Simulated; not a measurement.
The crystal is PtSSe/PtSSe (1T bilayer).

The cell holds 6 atoms: 2 Pt, 2 S and 2 Se. Cell: a = 3.588 Å, b = 3.588 Å, c = 40.100 Å, α = 90.0°, β = 90.0°, γ = 120.0°. Regions: layer 1 (PtSSe), 3 atoms (1 Pt, 1 S and 1 Se); layer 2 (PtSSe), 3 atoms (1 Pt, 1 S and 1 Se). Vacuum lies along c.

```xyz
6
Lattice="3.5877 0.0000 0.0000 -1.7938 3.1070 0.0000 0.0000 0.0000 40.1000" Properties=species:S:1:pos:R:3
Pt    0.0000    0.0000   17.1709
S     0.0000    2.0714   18.3692
Se    1.7938    1.0357   15.8306
Pt    1.7938    1.0357   23.0665
S     0.0000    0.0000   24.2694
Se    0.0000    2.0714   21.7289
```

The structure was relaxed with PBEsol-D3(BJ). At the settings of the band run the largest force is still 0.08 eV/Å. The runs that relaxed it are not among those shown. Spin-orbit coupling is left out unless a run names it.

Gaps computed with an electronic-structure code without a self-energy: PBEsol 0.83 eV and HSE06 1.43 eV.

**Question.** Estimate the G0W0@PBEsol gap with 6×6×1 mesh, 659 empty bands, screening to 75 eV, PAW set soft_1 files.

About 1.71 eV: on its mesh the run moves the gap from 0.99 eV by +0.72 eV. Among the scalar-relativistic levels given, HSE06 is nearest (−0.28 eV). Bands and cutoff are finite, so the gap is not at the basis limit. The miss can reach some tenths of an eV and take either sign; the mesh is an error of its own. The mesh in the plane is coarse for a sheet; gap and any exciton binding can still move on denser ones. The runs have no spin polarisation. For a closed low-spin shell that is the natural state; where a d or f shell is open it is a constraint, and the gap is then not the crystal's own. With d states at the gap, one-shot GW leans hard on its start. The many-body steps are scalar-relativistic: spin-orbit coupling is not in them.

Measured cost of the runs behind these results (PtSeS, 6 atoms, k-mesh 6×6×1, cutoff 420 eV), all on 8 threads of Arm Neoverse V1, shared host:

| run | level | empty bands | screening cutoff | frequencies | wall time |
| --- | --- | --- | --- | --- | --- |
| SCF and bands | PBEsol | – | – | – | 8 s |
| G0W0 | PBEsol | 659 | 75 eV | contour deformation | 12 min |
| SCF and bands | HSE06 | – | – | – | 2.2 min |

[Paths, hosts, dates, memory and timing lines, banners, echoed tables and standing remarks are left out of the program output.]

[Logs are printed without paths, hosts, clocks, repeated set-up lines and the standing remarks that a program may print on its own settings, such as how far it seeks lower states.]

[Runs of the session that timed out or met a known fault of the program may be left out.]

[Cells called generated may have been cut or substituted from an entry of the Crystallography Open Database or the Materials Project.]

[Hosts, paths, dates, database ids (printed as entryN), source tags and the programs' standing remarks are cut or masked in the printed files.]
